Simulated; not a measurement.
# 1T-SnSTe bilayer (AB) in a perpendicular field, part 2 of 4

Wanted: the out-of-plane response of the 1T-SnSTe bilayer (AB). A positive field points along +c.

Plane-wave DFT, LDA, built-in PAW (the session's first sound run).

So far. Step 2 (Relaxation): The lattice constant a goes from 3.742 to 3.795 Å.

### Step 3. Atoms held, field 0, start network

A sawtooth potential applies the field, turning back in the middle of the vacuum. With the dipole correction the typed value is the field outside the slab. The induced dipole is small, so the SCF threshold is tight.

The cell differs from the one that the last finished run ended in (c 47.011 → 27.460 Å).

input.yaml

```yaml
crystal:
  lattice:
    - [3.794628891, 0.0, 0.0]
    - [-1.8973144455, 3.2862450175, 0.0]
    - [0.0, 0.0, 27.4598686893]
  atoms:
    - { symbol: Te, position: [0.6666666667, 0.3333333333, 0.327751021] }
    - { symbol: Sn, position: [0.0, 0.0, 0.396443191] }
    - { symbol: S, position: [0.3333333333, 0.6666666667, 0.4487760709] }
    - { symbol: Te, position: [0.0, 0.0, 0.5516164433] }
    - { symbol: Sn, position: [0.3333333333, 0.6666666667, 0.6208928452] }
    - { symbol: S, position: [0.6666666667, 0.3333333333, 0.672248979] }
kpoints:
  mp_grid: { grid: [12, 12, 1] }
  band_path:
    path: [[0, 0, 0], [0.5, 0, 0], [0.33333333, 0.33333333, 0], [0, 0, 0]]
    npoints: 16
hamiltonian:
  xc: lda
scf:
  occupations: { method: fermi_dirac, width: 0.05 }
  convergence: { dr2_threshold: 1.0e-10 }
efield:
  axis: 3
  dipole_correction: true
  ramp_position: 0.97
  ramp_width: 0.06
  amplitude: 0
output:
  dos: { projected: true, e_range: [-6, 5] }
  bader: true
  write_potential: true
  write_density: true
  volumetric_format: npy
  elf: true
```

Launch:

```
$ dft run input.yaml --threads 4 --pin off --max-ram 6144MiB --backend cpu --events-out ev --progress --plain --runs-dir out
```

Numbers of over 12 decimals in the logs are rounded to 6 here.

What it wrote:

```text
[...]
Crystal: 6 atoms, lattice volume = 342.427 Å³
Basis set: ecut = 420 eV, 6703 PW (Γ)
Bands: 44, of which v1, the nominal top of the filled ones, is band 36 counted from 1 (35 counted from 0)
Symmetry: 6 space group operations
[...]
k-points: 19 of 144 (time reversal used)
[...]
SCF iter   1: F=—  HF=-27153.402486 eV  |F-HF|=—  |Δ(HF+E_count)|=         —  Δρ=6.18e-3  dr2=1.59e0  ethr=1.77e-3  p=-0.105 e·Å  D=-5.56e-2 V/Å  ΔV_dip=1.53 eV  dr2_dipole=8.58e-1  V_vac-E_F(+/−)=6.07/4.54 eV  ⟨swp⟩=11.5  Hψ=4446  notcnv=0  defer=6
efield: sawtooth ramp at fractional position 0.9700 (set: `efield.ramp_position`, or a place that a band, a saddle search or an elastic batch's reference lends), width 0.0600; the density the first Hamiltonian is built on has a dipole p = -0.105 e·Å; the dipole correction subtracts the counter field D = -5.56e-2 V/Å, which shifts the + side's vacuum level by +1.53 eV against the − side's; the planar-averaged density in the ramp window peaks in size at 3.9e-6 e/Å³
[...]
SCF iter   2: F=—  HF=-27153.337984 eV  |F-HF|=—  |Δ(HF+E_count)|=   6.45e-2  Δρ=2.84e-3  dr2=1.64e-1  ethr=1.77e-3  p=-0.020 e·Å  D=-1.06e-2 V/Å  ΔV_dip=0.29 eV  dr2_dipole=8.52e-2  V_vac-E_F(+/−)=5.43/5.14 eV  ⟨swp⟩=2.9  Hψ=1126  notcnv=0  defer=31
[...]
SCF iter  10: F=-27153.318868 eV  HF=-27153.318868 eV  |F-HF|=2.91e-11  |Δ(HF+E_count)|=  2.69e-10  Δρ=9.06e-8  dr2=4.51e-11  ethr=1.00e-12  p=-0.049 e·Å  D=-2.61e-2 V/Å  ΔV_dip=0.72 eV  dr2_dipole=1.78e-12  V_vac-E_F(+/−)=5.69/4.97 eV  ⟨swp⟩=12.3  Hψ=2699  notcnv=0
SCF 1 converged in 10 iterations: F = -27153.318868 eV  dr2 = 4.51e-11
[...]
NSCF: frozen V_eff on 49 k-points
efield: sawtooth ramp at fractional position 0.9700 (kept from the solve that this one continues, or follows in the run), width 0.0600; the density the first Hamiltonian is built on has a dipole p = -0.049 e·Å; the dipole correction subtracts the counter field D = -2.61e-2 V/Å, which shifts the + side's vacuum level by +0.72 eV against the − side's; the planar-averaged density in the ramp window peaks in size at 7.2e-7 e/Å³
[...]
SCF converged after 10 iterations
Free energy (F): -27153.318868 eV
[...]
Internal energy: -27153.297702 eV  (E = F + TS)
E sigma→0 (E₀):  -27153.308285 eV
Entropy (-TS):   -0.021167 eV (-3.528 meV/atom)
Fermi energy:    1.082774 eV
Dipole field:    D = -0.026092 V/Å  (p = -0.049375 e·Å, saw-weighted, corrected)
Work function:   Φ+ = 5.6872 eV   Φ− = 4.9708 eV
Levels:          The Fermi level and band energies are counted from a zero that moves with the ramp; work functions are not
[...]
--- Band table (eV; the first three rows and the last of 19) ---
  k-point 0: bands = [... 32 lower, 1.3668, 1.4167, 1.4167, 1.4548, 1.4548, 2.2428, 4.0233, 4.4304, ... 4 higher]
  k-point 1: bands = [... 32 lower, 0.6813, 0.8619, 1.2999, 1.3735, 1.8508, 2.4439, 4.2655, 4.3988, ... 4 higher]
  k-point 2: bands = [... 32 lower, -0.4082, 0.1258, 1.0242, 1.1718, 2.2540, 2.4200, 3.9773, 4.3634, ... 4 higher]
  k-point 18: bands = [... 32 lower, -1.0929, -0.9828, -0.4545, -0.3830, 1.6863, 1.8176, 4.4970, 4.6850, ... 4 higher]
--- Bader charges: 6 sites ---
  site symbol  charge [e]  shift [e]
     0     Te     -0.3599     0.0001
     1     Sn      1.0410     0.0010
     2      S     -0.7409     0.0009
     3     Te     -0.2863     0.0000
     4     Sn      1.0583     0.0010
     5      S     -0.7122     0.0010
  estimated error of the sums over rays = 4.4e-4 e
```

It took 29 s on 4 threads of Arm Neoverse V1, shared host; peak memory 0.95 GiB.

Reading the cycles: dr2 is the Hartree energy of the density residual (eV), the measure of convergence; HF is the Harris–Foulkes estimate of the energy, which meets the free energy F at convergence.

Numbers from this step:

- energy at zero smearing: -27153.3083 eV
- work function, upper face: 5.687 eV
- work function, lower face: 4.971 eV
- dipole along the normal: -0.04938 e·Å
- step between the vacuum levels: 0.7165 eV

Running mean over a fixed 2.7 Å (it still follows the layers) of the planar mean; the ramp of the sawtooth is left out. The electron's electrostatic potential energy less the Fermi level by z:

```tsv
z (Å)	electron's electrostatic potential energy less the Fermi level (eV)
4	4.97
5	4.97
6	4.90
7	3.79
8	1.81
9	-1.08
10	-2.08
11	-3.73
12	-2.82
13	-0.746
14	0.962
15	-0.601
16	-1.91
17	-3.62
18	-3.09
19	-0.343
20	3.73
21	5.57
22	5.68
23	5.69
24	5.69
```

The density of states has structure finer than the step of the table below, so its rows give means over 0.25 eV, whole bins alone (the curve runs from -6 to 1.99 eV). Peaks (eV: height): -5.010: 5.11, -3.660: 6.13, -3.050: 7.48, -2.060: 13.3, -1.560: 6.77, -1.180: 5.10, 1.170: 15.6.

Table of density of states by energy, zero at the Fermi level; means over each step:

```tsv
energy (eV)	density of states (states/eV a cell)
-5.75	0
-5.50	0.371
-5.25	1.79
-5.00	3.73
-4.75	2.89
-4.50	2.16
-4.25	3.15
-4.00	3.33
-3.75	4.41
-3.50	4.63
-3.25	4.86
-3.00	5.42
-2.75	3.62
-2.50	3.27
-2.25	4.50
-2.00	5.81
-1.75	2.67
-1.50	4.50
-1.25	4.49
-1.00	4.15
-0.75	3.60
-0.50	2.82
-0.25	2.34
0.00	2.18
0.25	2.68
0.50	2.83
0.75	2.58
1.00	3.33
1.25	3.72
1.50	0.632
1.75	0
```

Projected DOS per atom over height of the atomic layer and energy from the Fermi level. Layers: Te Sn S Te Sn S from below.

Ten even steps from '0' (0.00 states/eV) to '9' (1.57 states/eV), each cell a mean:
```
000000
000111
233333
222222
322322
411411
511511
602702
604904
914704
503405
917518
315216
327438
338338
437336
225224
224223
223323
233322
000000
000000
```
Columns: height of the atomic layer (Å) from 9 to 18.5 (not evenly spaced); rows upwards: energy from the Fermi level (eV) from -5.96 to 1.96.

Electronic bands along the path, in eV, zero at the Fermi level:

```tsv
point	band 33	band 34	band 35	band 36	band 37	band 38	band 39	band 40
Γ	0.28	0.33	0.33	0.37	0.37	1.16	2.94	3.35
halfway	-2.17	-1.09	-0.37	-0.15	0.71	0.96	2.97	3.44
M	-2.10	-1.16	-0.86	-0.67	-0.57	0.00	2.99	3.05
halfway	-2.14	-1.89	-1.48	-1.12	0.11	0.82	3.55	3.68
K	-2.18	-2.07	-1.54	-1.47	0.60	0.73	3.41	3.60
halfway	-1.92	-1.62	-1.08	-0.65	1.03	1.40	3.52	3.63
Γ	0.28	0.33	0.33	0.37	0.37	1.16	2.94	3.35
```

Valence density in the ca plane at fractional y = 0.000, with atoms of Sn and Te within 0.2 Å of it. It is the smooth field of the valence electrons, not physical close to the nuclei.

Ten steps, logarithmic in the rise over the least value, from '0' (0 e/Å³) to '9' (15 e/Å³), each cell a mean:
```
00000000000000000000113689631000124798632100
00000000000000000001112456421100013565321110
00000000000000000011122223221110012233221111
00000000000000000122221111122211001111111222
00000000000000000122221111122211000011112222
00000000000000000122221111122211000111111222
00000000000000000112221122222110001222211111
00000000000000000011112344321100012344321111
00000000000000000000113577531000124687531100
00000000000000000000113699741000125899632100
```
Columns run along c (16.0 Å, from fractional 0.07 to 0.65 of the cell), rows up along a (3.8 Å). Atoms in or near the plane, at fractional coordinates: Sn at (0.40, 0.00), Te at (0.55, 0.00).

Electrostatic potential energy in the ca plane at fractional y = 0.000, with atoms of Sn and Te within 0.2 Å of it. With pseudopotentials it is smooth inside the atoms' cores, unlike the true potential.

Values in eV, 6 rows by 16 columns, each cell a mean:
```
  6   6   6   6   6   4  -8  -1  -7   5  -3  -1  -8   3   4   6
  6   6   6   6   4   1  -2  -9   0   4   3  -9  -3   0   2   4
  6   6   6   6   3  -5   1   2   1   3   5   4   2  -5  -2   2
  6   6   6   6   3  -3   1   1   1   4   5   2   1  -4  -1   3
  6   6   6   6   5   2  -4 -12  -2   5   1 -11  -7   1   3   5
  6   6   6   6   6   4  -8   5  -8   4  -5   3  -7   3   4   6
```
Columns run along c (16.0 Å, from fractional 0.13 to 0.71 of the cell; values clipped at the 3rd and 97th percentile), rows up along a (3.8 Å). Atoms in or near the plane, at fractional coordinates: Sn at (0.40, 0.00), Te at (0.55, 0.00).

ELF in the ca plane at fractional y = 0.000, with atoms of Sn and Te within 0.2 Å of it. It is the smooth field of the valence electrons, not physical close to the nuclei.

Ten even steps from '0' (0.00) to '9' (0.73), each cell a mean:
```
00000000000000000001234200132100597200466310
00000000000000001233444332333210388645676311
00000000000000124677765433356541158877875333
00000000000000247998876433478974114666554335
00000000000001358998776312479996101122333335
00000000000000258998776422479985112344443335
00000000000000136788776433467762136877764334
00000000000000012455554433344321278766775322
00000000000000000111234311233100487412576310
00000000000000000000133200132101696110366310
```
Columns run along c (16.0 Å, from fractional 0.07 to 0.65 of the cell), rows up along a (3.8 Å). Atoms in or near the plane, at fractional coordinates: Sn at (0.40, 0.00), Te at (0.55, 0.00).

The work function of the upper face is 5.69 eV.

### Step 4. Atoms held, field 0.1 V/Å

Changes to input.yaml since step 3:

```diff
@@ -25,8 +25,6 @@
   dipole_correction: true
-  ramp_position: 0.97
-  ramp_width: 0.06
-  amplitude: 0
+  ramp_position: 0.9545
+  ramp_width: 0.079
+  amplitude: 0.1
 output:
-  dos: { projected: true, e_range: [-6, 5] }
-  bader: true
   write_potential: true
@@ -34,2 +32 @@
   volumetric_format: npy
-  elf: true
```

What it wrote:

```text
[...]
Crystal: 6 atoms, lattice volume = 342.427 Å³
Basis set: ecut = 420 eV, 6703 PW (Γ)
Bands: 44, of which v1, the nominal top of the filled ones, is band 36 counted from 1 (35 counted from 0)
Symmetry: 6 space group operations
[...]
k-points: 19 of 144 (time reversal used)
[...]
k-point 0: bands = [... 32 lower, 1.3696, 1.4136, 1.4136, 1.4567, 1.4567, 2.2470, 4.0045, 4.4345, ... 4 higher]
  k-point 1: bands = [... 32 lower, 0.6781, 0.8627, 1.2977, 1.3747, 1.8531, 2.4479, 4.2564, 4.4034, ... 4 higher]
  k-point 2: bands = [... 32 lower, -0.4094, 0.1272, 1.0228, 1.1728, 2.2520, 2.4264, 3.9716, 4.3667, ... 4 higher]
  k-point 18: bands = [... 32 lower, -1.0959, -0.9740, -0.4487, -0.3885, 1.6810, 1.8254, 4.5000, 4.6760, ... 4 higher]
[key lines of the parts left out:]
SCF converged after 11 iterations
Free energy (F): -27153.317946 eV
Fermi energy:    1.083429 eV
Dipole field:    D = 0.016352 V/Å  (p = 0.030943 e·Å, saw-weighted, corrected)
```

The job ended after 19 s (4 threads; peak memory 0.84 GiB; 75 s of CPU time).

The dipole is 0.0309 e·Å, 0.0803 e·Å from its value without field.

### Step 5. Single point, field -0.1 V/Å

Changes to input.yaml since step 4:

```diff
@@ -27,3 +27,3 @@
   ramp_width: 0.079
-  amplitude: 0.1
+  amplitude: -0.1
 output:
```

What it wrote:

```text
[...]
Crystal: 6 atoms, lattice volume = 342.427 Å³
Basis set: ecut = 420 eV, 6703 PW (Γ)
Bands: 44, of which v1, the nominal top of the filled ones, is band 36 counted from 1 (35 counted from 0)
Symmetry: 6 space group operations
[...]
k-points: 19 of 144 (time reversal used)
[...]
k-point 0: bands = [... 32 lower, 1.3714, 1.4275, 1.4275, 1.4608, 1.4608, 2.2465, 4.0473, 4.4339, ... 4 higher]
  k-point 1: bands = [... 32 lower, 0.6921, 0.8690, 1.3097, 1.3802, 1.8559, 2.4478, 4.2800, 4.4018, ... 4 higher]
  k-point 2: bands = [... 32 lower, -0.3989, 0.1323, 1.0333, 1.1788, 2.2632, 2.4219, 3.9891, 4.3675, ... 4 higher]
  k-point 18: bands = [... 32 lower, -1.0822, -0.9840, -0.4524, -0.3695, 1.6994, 1.8175, 4.5017, 4.7016, ... 4 higher]
[key lines of the parts left out:]
SCF converged after 11 iterations
Free energy (F): -27153.327820 eV
Fermi energy:    1.089890 eV
Dipole field:    D = -0.068519 V/Å  (p = -0.129664 e·Å, saw-weighted, corrected)
```

It took 19 s on 4 threads; peak memory 0.84 GiB; 75 s of CPU time.

The dipole is -0.130 e·Å, -0.0803 e·Å from its value without field.

### Step 6. Single point, field 0.5 V/Å

Changes to input.yaml since step 5:

```diff
@@ -25,5 +25,5 @@
   dipole_correction: true
-  ramp_position: 0.9545
-  ramp_width: 0.079
-  amplitude: -0.1
+  ramp_position: 0.895
+  ramp_width: 0.198
+  amplitude: 0.5
 output:
```

What it wrote:

```text
[...]
Crystal: 6 atoms, lattice volume = 342.427 Å³
Basis set: ecut = 420 eV, 6703 PW (Γ)
Bands: 44, of which v1, the nominal top of the filled ones, is band 36 counted from 1 (35 counted from 0)
Symmetry: 6 space group operations
[...]
k-points: 19 of 144 (time reversal used)
[...]
k-point 0: bands = [... 32 lower, 1.3524, 1.3750, 1.3750, 1.4392, 1.4392, 2.2386, 3.8242, 4.3889, ... 4 higher]
  k-point 1: bands = [... 32 lower, 0.6391, 0.8408, 1.2621, 1.3552, 1.8331, 2.4395, 4.0747, 4.3502, ... 4 higher]
  k-point 2: bands = [... 32 lower, -0.4367, 0.1076, 0.9903, 1.1524, 2.2137, 2.4296, 3.8878, 4.3361, ... 4 higher]
  k-point 18: bands = [... 32 lower, -1.1334, -0.9657, -0.4507, -0.4334, 1.6345, 1.8316, 4.4844, 4.6127, ... 4 higher]
[key lines of the parts left out:]
SCF converged after 11 iterations
Free energy (F): -27153.394636 eV
Fermi energy:    1.060277 eV
Dipole field:    D = 0.186358 V/Å  (p = 0.352659 e·Å, saw-weighted, corrected)
```

Wall time 19 s (4 threads); peak memory 0.85 GiB; 76 s of CPU time.

The dipole is 0.353 e·Å, 0.402 e·Å from its value without field.

### Step 7. Atoms held, field -0.3 V/Å

Changes to input.yaml since step 6:

```diff
@@ -25,6 +25,8 @@
   dipole_correction: true
-  ramp_position: 0.895
-  ramp_width: 0.198
-  amplitude: 0.5
+  ramp_position: 0.9519
+  ramp_width: 0.0843
+  amplitude: -0.3
 output:
+  dos: { projected: true, e_range: [-6, 5] }
+  bader: true
   write_potential: true
@@ -32 +34,2 @@
   volumetric_format: npy
+  elf: true
```

What it wrote:

```text
[...]
Crystal: 6 atoms, lattice volume = 342.427 Å³
Basis set: ecut = 420 eV, 6703 PW (Γ)
Bands: 44, of which v1, the nominal top of the filled ones, is band 36 counted from 1 (35 counted from 0)
Symmetry: 6 space group operations
[...]
k-points: 19 of 144 (time reversal used)
[...]
k-point 18: bands = [... 32 lower, -1.0713, -0.9973, -0.4590, -0.3527, 1.7147, 1.8068, 4.4996, 4.7236, ... 4 higher]
--- Bader charges: 6 sites ---
  site symbol  charge [e]  shift [e]
     0     Te     -0.3386     0.0001
     1     Sn      1.0404     0.0010
     2      S     -0.7418     0.0009
     3     Te     -0.2856     0.0000
     4     Sn      1.0559     0.0010
     5      S     -0.7303     0.0010
  estimated error of the sums over rays = 4.3e-4 e
[key lines of the parts left out:]
SCF converged after 11 iterations
Free energy (F): -27153.369809 eV
Fermi energy:    1.093269 eV
Dipole field:    D = -0.153367 V/Å  (p = -0.290227 e·Å, saw-weighted, corrected)
```

Elapsed: 31 s, on 4 threads; peak memory 0.92 GiB.

The dipole is -0.290 e·Å, -0.241 e·Å from its value without field.

### Step 8. Response, atoms held

This step: plane-wave DFT, LDA, built-in PAW; response to a field along the normal, atoms held.

The dipoles give the slope, and the difference of two potentials shows where the field is screened.

Numbers from this step:

```yaml
equivalent_conductor_thickness_p_eps_0ae: 11.65 Å
distance_between_the_outer_atoms: 9.460 Å
```

Table of dipole of the cell by applied field:

```tsv
applied field (V/Å)	dipole of the cell (e·Å)
-0.300	-0.290
-0.100	-0.130
0.000	-0.0494
0.100	0.0309
0.500	0.353
```

Local field over the applied field, running mean. From the potentials at -0.1 and 0.1 V/Å; running mean over 2.5 Å. Local field over applied field against z:

z (Å), local field over applied field and a bar from the least value:
```
      4.5      0.998 ##############################
      5.0      0.993 ##############################
      5.5      0.979 #############################
      6.0      0.944 ############################
      6.5      0.868 ##########################
      7.0      0.738 ######################
      7.5      0.571 #################
      8.0      0.394 ############
      8.5      0.226 #######
      9.0      0.096 ###
      9.5      0.029 #
     10.0      0.005 
     10.5     -0.001 
     11.0      0.003 
     11.5      0.009 
     12.0      0.011 
     12.5      0.010 
     13.0      0.009 
     13.5      0.006 
     14.0      0.005 
     14.5      0.004 
     15.0      0.001 
     15.5      0.009 
     16.0      0.024 #
     16.5      0.031 #
     17.0      0.037 #
     17.5      0.058 ##
     18.0      0.104 ###
     18.5      0.201 ######
     19.0      0.353 ###########
     19.5      0.531 ################
     20.0      0.703 #####################
     20.5      0.846 #########################
     21.0      0.936 ############################
     21.5      0.977 #############################
     22.0      0.992 ##############################
     22.5      0.998 ##############################
     23.0      0.999 ##############################
```

Electrons, planar mean, per unit field. Induced electron density against z:

```tsv
z (Å)	induced electron density (e/Å³ per V/Å)
4.5	9.9e-6
5.0	3.1e-5
5.5	9.5e-5
6.0	2.7e-4
6.5	7.3e-4
7.0	0.00165
7.5	0.00292
8.0	0.00308
8.5	0.00136
9.0	8.2e-4
9.5	5.2e-4
10.0	-2.5e-4
10.5	-4.2e-4
11.0	-4.6e-5
11.5	2.2e-4
12.0	-2.0e-5
12.5	4.1e-5
13.0	-1.8e-4
13.5	-1.8e-5
14.0	2.5e-4
14.5	8.2e-5
15.0	-1.4e-4
15.5	2.3e-5
16.0	-2.0e-4
16.5	-5.9e-4
17.0	2.3e-4
17.5	4.2e-4
18.0	-5.0e-4
18.5	-0.00121
19.0	-0.00256
19.5	-0.00330
20.0	-0.00202
20.5	-8.7e-4
21.0	-3.1e-4
21.5	-1.0e-4
22.0	-3.1e-5
22.5	-9.1e-6
23.0	-2.6e-6
```

By hand: between -0.1 and 0.1 V/Å the dipole changes by 0.1606 e·Å, a slope of 0.8030 e·Å²/V. A perfect conductor of thickness t has p = ε₀AEt, so t = 180.95 × 0.8030 / 12.470 = 11.65 Å (e/ε₀ = 180.95 V·Å, A in Å²).

The induced dipole is that of a conductor 11.65 Å thick.

[end of part 2 of 4]

[Logs are printed without paths, hosts, clocks, repeated set-up lines and the standing remarks that a program may print on its own settings, such as how far it seeks lower states.]

[Hosts, paths, dates, database ids (printed as entryN), source tags and the programs' standing remarks are cut or masked in the printed files.]

[Maps of the electrostatic potential energy from the program leave out the sawtooth potential of an applied field or a dipole correction, so their vacuum need not be flat; planar profiles and work functions include it.]

[The density of states shown here was stored with 400 of the rows of the run's finer table, so its peaks can read low, often by over a quarter, or be missed, and its means over a window can be off by a tenth or more.]
